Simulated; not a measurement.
# Tunnelling decay and corrugation (adsorbed molecule): C2H2 on Mg(0001), top site; CO on Rh(111), hcp site; and others

A simple barrier model says that the current falls as exp(−2κz) with κ = 0.512 √φ (Å⁻¹, φ in eV). How well does that hold over real surfaces, and how fast does atomic contrast fade as the tip draws back?

How it was computed: unnamed code, plane waves with PAW datasets (the program's set soft_2), functional as listed; relaxed slabs, Tersoff-Hamann images of the filled states within the window listed under the Fermi level. κ is fitted to the planar mean between 3 and 5 Å over the top atom; the model's barrier is the work function plus half the window. A setpoint is the mean density at the height named.

What came out:

```
                      surface  functional  work function (eV)  window (eV)  κ, model (Å⁻¹)  κ, fitted (Å⁻¹)  near setpoint (Å): corrugation (Å)  far setpoint (Å): corrugation (Å)
   C2H2 on Mg(0001), top site  PBE-D3(BJ)                3.50         0.30            0.98             1.08                            3: 1.031                         4.5: 0.855
C2H4 on Mg(0001), bridge site  PBE-D3(BJ)                3.63         0.40            1.00             1.09                            3: 1.303                           5: 1.062
     CH3 on Al(111), hcp site  PBE-D3(BJ)                3.66         0.30            1.00             1.10                            3: 1.972                           5: 1.904
  H2O on Cu(100), hollow site  PBE-D3(BJ)                4.19         0.40            1.07             1.12                            3: 0.886                         4.5: 0.674
     H2O on Rh(111), top site  PBE-D3(BJ)                4.42         0.20            1.09             1.15                          2.5: 0.875                           4: 0.667
 H2CO on Cu(111), bridge site  PBE-D3(BJ)                4.44         0.40            1.10             1.24                          2.5: 1.381                           4: 1.092
   NCCN on Mg(0001), hcp site  PBE-D3(BJ)                4.50         0.20            1.10             1.19                            3: 0.954                         4.5: 0.642
     CO2 on Cu(100), top site  PBE-D3(BJ)                4.56         0.50            1.12             1.18                          2.5: 1.411                           4: 1.204
   H2CO on Ru(0001), hcp site  PBE-D3(BJ)                4.73         0.50            1.14             1.23                          2.5: 1.127                           4: 0.836
      CO on Rh(111), hcp site  PBE-D3(BJ)                5.68         0.30            1.24             1.33                            3: 0.497                           5: 0.359
```

**Reading.** The fitted κ is 1.05 to 1.13 times the model's, and larger in 10 of 10. Momentum along the surface adds to κ² and raises it, while a barrier that has not reached its full height this near the surface lowers it. Worked for C2H2 on Mg(0001), top site: 0.512 × √(3.50 + 0.15) = 0.98 Å⁻¹; with the fitted 1.08 Å⁻¹ the current falls by exp(2 × 1.08) = 8.7 per Å. Where it is still over 0.005 Å at the far setpoint (10 rows), the corrugation falls by a factor of 1.0 to 1.3 per Å.

What the numbers leave out: The model has an s-wave tip and no forces between tip and sample. Semilocal potentials reach the vacuum level too fast, without an image tail. The surfaces are built from prototypes and need not be the stable ones; windows and heights differ between rows (the narrowest window from 0.2 eV on is taken, and runs with charge in the vacuum are left out). The table is a selection: not every member that was run is listed.

Measured cost of this study's runs, whether or not they are used above, on shared hosts:

| run | level | formula | atoms | k-mesh | cutoff | hardware | runs | wall time |
| --- | --- | --- | --- | --- | --- | --- | --- | --- |
| relaxation of atoms | PBE-D3(BJ) | Mg27H2C2; H2Rh27O | 30 to 31 | 4×4×1 | 420 eV | 4 threads of Intel Xeon 6975P-C (Granite Rapids) | 2 | 2.4 to 4.6 min each |
| SCF and DOS | PBE-D3(BJ) | Mg27H2C2; H2Rh27O | 30 to 31 | 6×6×1 to 12×12×1 | 600 eV | 4 threads of Intel Xeon 6975P-C (Granite Rapids) | 2 | 2.7 to 28 min each |
| relaxation of atoms | PBE-D3(BJ) | various | 30 to 33 | 4×4×1 | 420 eV | 4 threads of Arm Neoverse V2 | 5 | 2.2 to 63 min each |
| SCF and DOS | PBE-D3(BJ) | various | 30 to 33 | 6×6×1 to 12×12×1 | 420 eV to 600 eV | 4 threads of Arm Neoverse V2 | 5 | 4.4 to 75 min each |
| relaxation of atoms | PBE-D3(BJ) | Cu27H2O; Mg27C2N2; Rh27CO | 29 to 31 | 4×4×1 | 420 eV | 4 threads of Arm Neoverse V1 | 3 | 6.3 to 85 min each |
| SCF and DOS | PBE-D3(BJ) | Cu27H2O; Mg27C2N2; Rh27CO | 29 to 31 | 6×6×1 to 12×12×1 | 420 eV to 600 eV | 4 threads of Arm Neoverse V1 | 3 | 4.8 to 39 min each |
| SCF | r2SCAN | Mg27C2N2 | 31 | 6×6×1 | 500 eV | 4 threads of Arm Neoverse V1 | 1 | 8.2 min |
| SCF | LDA | Mg27C2N2 | 31 | 6×6×1 | 420 eV | 4 threads of Arm Neoverse V1 | 1 | 4.4 min |

[Logs are printed without paths, hosts, clocks, repeated set-up lines and the standing remarks that a program may print on its own settings, such as how far it seeks lower states.]
